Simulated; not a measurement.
# PtS2 (model cell, started as rutile): phonon inputs changed

Aim: a phonon run on PtS2 (model cell, started as rutile) at the usual settings, then tests of other inputs against it.

Program: an electronic-structure code. Level of theory: DFT PBE, scalar-relativistic, plane waves, PAW. Results are calculated unless marked as measured.

The structure was built from a prototype and need not be the compound's stable phase.

### Step 1. The structure

The structure is tetragonal, space group P4_2/mnm (No. 136). The conventional cell has a = 5.451 Å, b = 5.451 Å, c = 3.821 Å, α = 90.00°, β = 90.00°, γ = 90.00°. Nearest to Pt lie 6 S at 2.39 to 2.41 Å. Nearest to S lie 3 Pt at 2.39 to 2.41 Å. Farther neighbours and most contacts between anions are not listed.

As a file:

```cif
data_structure
_symmetry_space_group_name_H-M 'P4_2/mnm'
_symmetry_Int_Tables_number 136
_cell_length_a 5.4510
_cell_length_b 5.4510
_cell_length_c 3.8209
_cell_angle_alpha 90.000
_cell_angle_beta 90.000
_cell_angle_gamma 90.000
_cell_volume 113.53
loop_
_atom_site_label
_atom_site_type_symbol
_atom_site_symmetry_multiplicity
_atom_site_Wyckoff_symbol
_atom_site_fract_x
_atom_site_fract_y
_atom_site_fract_z
_atom_site_occupancy
Pt1 Pt 2 a 0.00000 0.00000 0.00000 1
S1 S 4 f 0.30997 0.30997 0.00000 1
```

### Step 2. Linear response at the zone centre

The cell comes from relaxations at this level that are not shown. The zone centre comes first: it holds the modes that light can see, as far as symmetry allows. No field response is asked, since the mesh shows no gap.

input.yaml

```yaml
crystal:
  lattice:
    - [5.4509941254, 0.0, 0.0]
    - [0.0, 5.4509941254, 0.0]
    - [0.0, 0.0, 3.8209341452]
  atoms:
    - { symbol: Pt, position: [0.0, 0.0, 0.0] }
    - { symbol: Pt, position: [0.5, 0.5, 0.5] }
    - { symbol: S, position: [0.309970807, 0.309970807, 0.0] }
    - { symbol: S, position: [0.690029193, 0.690029193, 0.0] }
    - { symbol: S, position: [0.809970807, 0.190029193, 0.5] }
    - { symbol: S, position: [0.190029193, 0.809970807, 0.5] }
kpoints:
  mp_grid: { grid: [6, 6, 8] }
hamiltonian:
  xc: pbe
scf:
  occupations: { method: methfessel_paxton, width: 0.15 }
output:
  eigenvalues: true
phonons:
  method: dfpt
```

Launch:

```sh
$ dft run input.yaml --threads 8 --pin off --max-ram 14336MiB --backend cpu --events-out ev --progress --plain --runs-dir out
```

Numbers of over 12 decimals in the logs are rounded to 6 here.

Output:

```text
zone centre: on kpoints.mp_grid the ground state, and the responses unless they are solved on pairs of k-points, stand on 100 of the mesh's 288 k-points, reduced under 2 symmetry operations, with k and −k counted as one. Each operation leaves every solved displacement unchanged or reverses it
Engine: dft, aarch64-unknown-linux-gnu
Pseudopotentials: kind: paw
Pseudopotential: Pt, paw, valence charge 18, recommended cutoff 420 eV (normal), Pt.paw
Pseudopotential: S, paw, valence charge 6, recommended cutoff 420 eV (normal), S.paw
Functional definition: PBE
  parameter kappa = 0.804
  parameter beta = 0.066725
  exchange = pbe_x(kappa = kappa, mu = beta*pi^2/3)
  correlation = pbe_c(beta = beta)
Crystal: 6 atoms, lattice volume = 113.533 Å³
Basis set: ecut = 420 eV, 2217 PW (Γ), exchange–correlation on 80×80×60 points (8 copies of the dense FFT grid, shifted against one another)
Bands: 36, of which v1, the nominal top of the filled ones, is band 30 counted from 1 (29 counted from 0)
Symmetry: 16 space group operations
k-points: 100 of 288 (irreducible under 2 space group operations, time reversal used)
Non-local potential: Pt, projectors of the file, l = 0: 3, l = 1: 2, l = 2: 2, l = 3: 1
Non-local potential: S, projectors of the file, l = 0: 2, l = 1: 2, l = 2: 2
PAW form: soft (Blöchl's): semilocal exchange-correlation on the pseudo side does not see the compensation charge
PAW one-centre angular grid: Pt, 590 points (default); XC on 64 Gauss nodes
PAW one-centre angular grid: S, 110 points (default); XC on 64 Gauss nodes
Initial density: superposition of atomic densities (neutral atoms: chi_scale 0, normalization atom), corrected by the library's trained network
Initial wavefunctions: pseudopotential atomic-orbital guess
Functional: x = pbe(κ = 0.804, μ = 0.219515), c = pbe(β = 0.066725)
SCF iter   1: F=—  HF=-28654.455616 eV  |F-HF|=—  |Δ(HF+E_count)|=         —  Δρ=5.54e-3  dr2=3.38e-2  ethr=1.77e-3  ⟨swp⟩=6.2  Hψ=14669  notcnv=0
preconditioner: auto → Kerker (q_TF=auto, 2.453 Å⁻¹)  [metal: Δε(μ)=0.030 eV  Ē_g=8.277 eV  σ=0.150 eV  W_gap=0.17  n_scr=30 (ndim 8)  ℏωp=23.1 eV  f_vac=0.000  D(μ)=7.09/eV (n_scr^D=68)]
SCF iter   2: F=—  HF=-28654.451809 eV  |F-HF|=—  |Δ(HF+E_count)|=   3.81e-3  S|Δr|=    0.00e0  Δρ=2.78e-3  dr2=9.90e-3  ethr=5.64e-5  ⟨swp⟩=1.4  Hψ=4598  notcnv=0
SCF iter   3: F=—  HF=-28654.450330 eV  |F-HF|=—  |Δ(HF+E_count)|=   1.48e-3  S|Δr|=    0.00e0  Δρ=4.61e-4  dr2=1.63e-4  ethr=1.65e-5  ⟨swp⟩=2.6  Hψ=5579  notcnv=0
SCF iter   4: F=—  HF=-28654.450357 eV  |F-HF|=—  |Δ(HF+E_count)|=   2.69e-5  S|Δr|=    0.00e0  Δρ=1.16e-4  dr2=2.58e-5  ethr=2.71e-7  ⟨swp⟩=2.2  Hψ=5771  notcnv=0
SCF iter   5: F=—  HF=-28654.450363 eV  |F-HF|=—  |Δ(HF+E_count)|=   6.09e-6  S|Δr|=    0.00e0  Δρ=3.37e-5  dr2=2.08e-6  ethr=4.30e-8  ⟨swp⟩=2.4  Hψ=5245  notcnv=0
SCF iter   6: F=—  HF=-28654.450364 eV  |F-HF|=—  |Δ(HF+E_count)|=   1.30e-6  S|Δr|=    0.00e0  Δρ=1.10e-5  dr2=1.98e-7  ethr=3.46e-9  ⟨swp⟩=2.0  Hψ=5452  notcnv=0
SCF iter   7: F=—  HF=-28654.450364 eV  |F-HF|=—  |Δ(HF+E_count)|=   1.74e-7  S|Δr|=    0.00e0  Δρ=2.74e-6  dr2=1.06e-8  ethr=3.30e-10  ⟨swp⟩=2.0  Hψ=5707  notcnv=0
SCF iter   8: F=—  HF=-28654.450364 eV  |F-HF|=—  |Δ(HF+E_count)|=   7.14e-9  S|Δr|=    0.00e0  Δρ=6.13e-7  dr2=5.33e-10  ethr=1.77e-11  ⟨swp⟩=2.0  Hψ=5729  notcnv=0
SCF iter   9: F=—  HF=-28654.450364 eV  |F-HF|=—  |Δ(HF+E_count)|=  3.89e-10  S|Δr|=    0.00e0  Δρ=1.45e-7  dr2=2.40e-11  ethr=1.00e-12  ⟨swp⟩=2.0  Hψ=5468  notcnv=0
SCF iter  10: F=-28654.450364 eV  HF=-28654.450364 eV  |F-HF|=0.00e0  |Δ(HF+E_count)|=  1.82e-11  S|Δr|=    0.00e0  Δρ=3.33e-8  dr2=1.06e-12  ethr=1.00e-12  ⟨swp⟩=7.5  Hψ=16460  notcnv=0
SCF 1 converged in 10 iterations: F = -28654.450364 eV  dr2 = 1.06e-12
  greatest PAW one-centre occupation: 1.000 electrons in one spin orbital (limit 2), on the Pt atom at site 1 (counted from 0), in its partial waves of l = 0
DFPT response loops at Γ: preconditioner auto → Kerker (q_TF=auto, 2.453 Å⁻¹) (partly filled bands, converged f_vac=0.000); β = 1.00, the filter's whole step (`scf.mixing.beta` (0.50) is not read by the response loops under this deck's `scf.mixing.preconditioner`; to damp them name `kerker` or `kerker_dos`, under which they read `scf.mixing.beta`, and type it under 1.00, their step now; both keys bind the ground state too); Broyden in place of MSR1
SCF converged after 10 iterations
Stability not checked: this state was not tested for a lower state beside it, because cold or Methfessel-Paxton smearing, or corrected tetrahedra, fill the levels in a way that the test cannot read (fill_not_monotonic; see scf.lower_state_search)
Free energy (F): -28654.450364 eV
Harris-Foulkes:  -28654.450364 eV  (|F-HF|=0.00e0)
Internal energy: -28654.447980 eV  (E = F + TS)
E sigma→0 (E₀):  -28654.449768 eV
Entropy (-TS):   -0.002384 eV (-0.397 meV/atom)
Fermi energy:    10.089610 eV
Step filling:    the computed levels leave a gap of 0.0000 eV = 0.0 smearing widths at the electron count; against every level under it full and every level over it empty, smearing changes F+E_penalty+E_count by +1.684 meV and its σ→0 estimate by +2.280 meV
--- Per-component energies (eV) ---
  E_band       = -669.714143
  E_kinetic    = 1696.922119
  E_local      = -5720.392964  (includes V_loc(G=0)·N_el)
  E_nonlocal   = 511.457586
  E_hartree    = 2194.929736
  E_xc         = -909.613237
  E_vxc        = -952.414088  (∫ρ·V_xc dr)
  E_paw        = -21307.796370  (= ΣΔE_a)
  E_vpaw       = -595.146665  (= ΣTr[D̂ρ^β])
  E_aug_tail   = 0.000395  (compensation charges beyond the density's cutoff)
  E_ewald      = -5119.955244
  E_smearing   = -0.002384  (= −TS)
  E_closure    = 0.000000  (closes the sum)
  Σ components = -28654.450364   (vs F -28654.450364, Δ=0.00e0)
--- Band table (eV; the first three rows and the last of 100) ---
  k-point 0: bands = [... 26 lower, 8.8003, 9.7020, 9.9471, 9.9471, 10.3332, 12.6829, 12.6829, 12.8956, ... 2 higher]
  k-point 1: bands = [... 26 lower, 9.2762, 9.6518, 9.9455, 9.9455, 10.1106, 12.1579, 12.1579, 12.5222, ... 2 higher]
  k-point 2: bands = [... 26 lower, 9.5150, 9.6391, 9.8907, 9.8907, 9.9790, 11.5188, 11.5188, 11.6361, ... 2 higher]
  k-point 99: bands = [... 26 lower, 9.6864, 9.6864, 9.7711, 9.7711, 11.1804, 11.1804, 11.2333, 11.2333, ... 2 higher]
--- Phonons (Γ-DFPT): 4 representative perturbations + reference, on 100 of 288 k-points (Σ response iterations 12) ---
  k mesh reduced under 2 symmetry operations, with k and −k counted as one. Each operation leaves every solved displacement unchanged or reverses it
  ASR residual: 1.781e-5 → 0.000e0 eV/Å²; symmetrization residual: 1.364e-5 eV/Å²
  ASR residual per site (eV/Å²): 1.78e-5 1.78e-5 1.71e-5 1.71e-5 1.71e-5 1.71e-5
  Γ frequencies (cm⁻¹): -158.68 -154.07 -151.42 -151.42 0.00 0.00 0.00 92.85 114.10 114.10 280.32 280.32 323.53 333.33 333.33 338.45 355.62 394.93
  non-analytic LO–TO correction: not included (Born effective charges unavailable; polar crystals: no LO–TO splitting at Γ)
```

The job ended after 24 s (8 threads of Arm Neoverse V2, shared host; peak memory 1.6 GiB).

Numbers from this step:

```
volume per atom                                         : 18.92 Å³
gap on the k-mesh                                       : 0 eV
sum-rule residual before enforcement                    : 1.78e-5 eV/Å²
point group                                             : 4/mmm
highest optical mode at the zone centre (no LO-TO term) : 394.9 cm⁻¹
lowest optical zone-centre mode                         : -158.7 cm⁻¹
```

Patterns of degenerate modes are one choice out of their space. Modes at Γ, with each element's share of the kinetic energy (negative means imaginary):

```csv
mode,frequency (cm⁻¹),symmetry,Pt %,S %
1,-158.7,B1g,0,100
2,-154.1,A2g,0,100
3,-151.4,Eu,18,82
4,-151.4,Eu,18,82
5,0.0,acoustic,75,25
6,0.0,acoustic,75,25
7,0.0,acoustic,75,25
8,92.8,B1u,92,8
9,114.1,Eu,96,4
10,114.1,Eu,96,4
11,280.3,Eg,0,100
12,280.3,Eg,0,100
13,323.5,A2u,25,75
14,333.3,Eu,11,89
15,333.3,Eu,11,89
16,338.4,A1g,0,100
17,355.6,B1u,8,92
18,394.9,B2g,0,100
```

Displacements in mode 1 (-158.7 cm⁻¹), the largest set to 1:
```
Pt1  0.00  0.00  0.00
Pt2  0.00  0.00  0.00
S3   1.00 -1.00  0.00
S4  -1.00  1.00  0.00
S5   1.00  1.00  0.00
S6  -1.00 -1.00  0.00
```

Displacements in mode 16 (338.4 cm⁻¹), the largest set to 1:
```
Pt1  0.00  0.00  0.00
Pt2  0.00  0.00  0.00
S3  -1.00 -1.00  0.00
S4   1.00  1.00  0.00
S5  -1.00  1.00  0.00
S6   1.00 -1.00  0.00
```

Before it was imposed, the acoustic sum rule was missed by 1.8e-5 eV/Å². Small misses are needed for a sound result but don't prove that mesh and cutoff are converged. The lowest optical mode is imaginary, 158.7i cm⁻¹, so the energy falls along it.

### Step 3. Phonons on a q mesh

The mesh has a single point along some directions, so zone-edge points there are not solved. Linear response on a 1×1×2 q mesh gives force constants as far as a supercell of that size would.

Changes to input.yaml since step 2:

```diff
@@ -22 +22,9 @@
   method: dfpt
+  qmesh: [1, 1, 2]
+  temperatures: { t_max: 1000, t_step: 50 }
+  qpath:
+    path:
+      - [[0.0, 0.0, 0.0], [0.0, 0.5, 0.0], [0.5, 0.5, 0.0], [0.0, 0.0, 0.0], [0.0, 0.0, 0.5], [0.0, 0.5, 0.5], [0.5, 0.5, 0.5], [0.0, 0.0, 0.5]]
+      - [[0.0, 0.5, 0.0], [0.0, 0.5, 0.5]]
+      - [[0.5, 0.5, 0.0], [0.5, 0.5, 0.5]]
+    npoints: 10
```

Output:

```text
[...]
Crystal: 6 atoms, lattice volume = 113.533 Å³
Basis set: ecut = 420 eV, 2217 PW (Γ), exchange–correlation on 80×80×60 points (8 copies of the dense FFT grid, shifted against one another)
Bands: 36, of which v1, the nominal top of the filled ones, is band 30 counted from 1 (29 counted from 0)
Symmetry: 16 space group operations
k-points: 50 of 288
[...]
SCF iter   1: F=—  HF=-28654.455468 eV  |F-HF|=—  |Δ(HF+E_count)|=         —  Δρ=5.54e-3  dr2=3.38e-2  ethr=1.77e-3  ⟨swp⟩=6.0  Hψ=7249  notcnv=0
[...]
SCF iter  10: F=-28654.450364 eV  HF=-28654.450364 eV  |F-HF|=1.46e-11  |Δ(HF+E_count)|=  2.18e-11  S|Δr|=    0.00e0  Δρ=3.41e-8  dr2=1.09e-12  ethr=1.00e-12  ⟨swp⟩=7.4  Hψ=8243  notcnv=0
SCF 1 converged in 10 iterations: F = -28654.450364 eV  dr2 = 1.09e-12
[...]
phonons: the bands overlap, so this run is a metal and interpolates without the dipole-dipole term. If the crystal is really an insulator or semiconductor, its LO-TO splitting is missing
NSCF: frozen V_eff on 50 k-points
[...]
DFPT response loops at q = (0, 0, 0) (fractional): preconditioner auto → Kerker (q_TF=auto, 2.453 Å⁻¹) (partly filled bands, converged f_vac=0.000); β = 1.00, the filter's whole step (`scf.mixing.beta` (0.50) is not read by the response loops under this deck's `scf.mixing.preconditioner`; to damp them name `kerker` or `kerker_dos`, under which they read `scf.mixing.beta`, and type it under 1.00, their step now; both keys bind the ground state too); Broyden in place of MSR1
[...]
SCF converged after 10 iterations
[...]
Free energy (F): -28654.450364 eV
[...]
Internal energy: -28654.447980 eV  (E = F + TS)
E sigma→0 (E₀):  -28654.449768 eV
Entropy (-TS):   -0.002384 eV (-0.397 meV/atom)
Fermi energy:    10.089610 eV
[...]
--- Band table (eV; the first three rows and the last of 50) ---
  k-point 0: bands = [... 26 lower, 8.8003, 9.7020, 9.9471, 9.9471, 10.3332, 12.6829, 12.6829, 12.8956, ... 2 higher]
  k-point 1: bands = [... 26 lower, 9.2762, 9.6518, 9.9455, 9.9455, 10.1106, 12.1579, 12.1579, 12.5222, ... 2 higher]
  k-point 2: bands = [... 26 lower, 9.5150, 9.6391, 9.8907, 9.8907, 9.9790, 11.5188, 11.5188, 11.6361, ... 2 higher]
  k-point 49: bands = [... 26 lower, 9.6864, 9.6864, 9.7711, 9.7711, 11.1804, 11.1804, 11.2333, 11.2333, ... 2 higher]
--- Phonons (Γ-DFPT): 4 representative perturbations + reference (Σ response iterations 12) ---
  ASR residual: 2.038e-5 → 0.000e0 eV/Å²; symmetrization residual: 1.374e-5 eV/Å²
  ASR residual per site (eV/Å²): 2.04e-5 2.04e-5 1.76e-5 1.76e-5 1.76e-5 1.76e-5
[...]
--- Phonons (arbitrary-q DFPT): 2 irreducible q on the 1×1×2 mesh ---
  q = [0.0000, 0.0000, 0.0000] (star 1, of the zone-centre solve; hermiticity 1.75e-6, symmetrization 2.50e-13): -158.68 -154.07 -151.42 -151.42 -0.00 -0.00 0.00 92.85 114.10 114.10 280.32 280.32 323.53 333.33 333.33 338.45 355.62 394.93
  q = [0.0000, 0.0000, -0.5000] (star 1, 4 solved perturbations in 330 linear systems a pass and spin channel, the states on 100 of 288 k-point pairs; hermiticity 1.72e-6, symmetrization 2.36e-13): -139.84 -139.84 -134.22 -134.22 80.04 80.04 102.43 102.43 150.60 150.60 279.40 279.40 311.75 311.75 313.93 313.93 381.59 381.59
  sum rule: each row above includes the acoustic sum rule's correction from the zone centre's row sums; it moved no ω² by more than (0.39 cm⁻¹)²
  mesh force constants: q→R imaginary residual 0.00e0; ASR residual 2.038e-5 → 0.000e0 eV/Å²; symmetrization residual 1.776e-14 eV/Å²
  interpolated dispersion: 93 rows × 18 modes
  density of states and harmonic sums: on the 12×12×16 q-mesh, interpolated from the force constants of a 1×1×2 supercell (no non-analytic term)
  largest difference from the sums on the solved wave vectors: F 3.45e-1 eV, S 4.74e-4 and C_V 1.29e-4 eV/K
  zero-point energy: 0.196409 eV/cell   skipped modes (ω ≤ 0): 1011, of them read as no rigid motion or as one in doubt: 1008 (4.000e0 modes/cell left out, lowest -159.65 cm⁻¹)   left out of the sums: 2.22e-1 of the cell's modes: C_V's classical limit lies that fraction below 3 k_B per atom; for a crystal, a wire or a layer, F and S can be off by more, and a phonons.interpolated_qmesh denser along its periods is the remedy for the sampling
```

Wall time 38 s (8 threads); peak memory 1.4 GiB; 4.7 min of CPU time.

This step gave:

```
sum-rule residual before enforcement                          : 2.04e-5 eV/Å²
lowest mode on the q mesh (acoustic modes at Γ apart)         : -158.7 cm⁻¹
highest frequency at a solved wavevector (no LO-TO term at Γ) : 394.9 cm⁻¹
```

Frequencies (cm⁻¹) solved at each irreducible wavevector; negative means imaginary. Frequencies by wavevector, by row:

| q in reciprocal lattice units | star | mode 1 | mode 2 | mode 3 | mode 4 | mode 16 | mode 17 | mode 18 |
| --- | --- | --- | --- | --- | --- | --- | --- | --- |
| 0 0 0 | 1 | -158.7 | -154.1 | -151.4 | -151.4 | 338.4 | 355.6 | 394.9 |
| 0 0 -0.5 | 1 | -139.8 | -139.8 | -134.2 | -134.2 | 313.9 | 381.6 | 381.6 |

Symmetry leaves 2 wavevectors to solve. The lowest mode among them, the acoustic zeros apart, lies at Γ and is imaginary, 158.7i cm⁻¹, so the energy falls along it.

[end of part 1 of 2]

[Logs are printed without paths, hosts, clocks, repeated set-up lines and the standing remarks that a program may print on its own settings, such as how far it seeks lower states.]

[Hosts, paths, dates, database ids (printed as entryN), source tags and the programs' standing remarks are cut or masked in the printed files.]
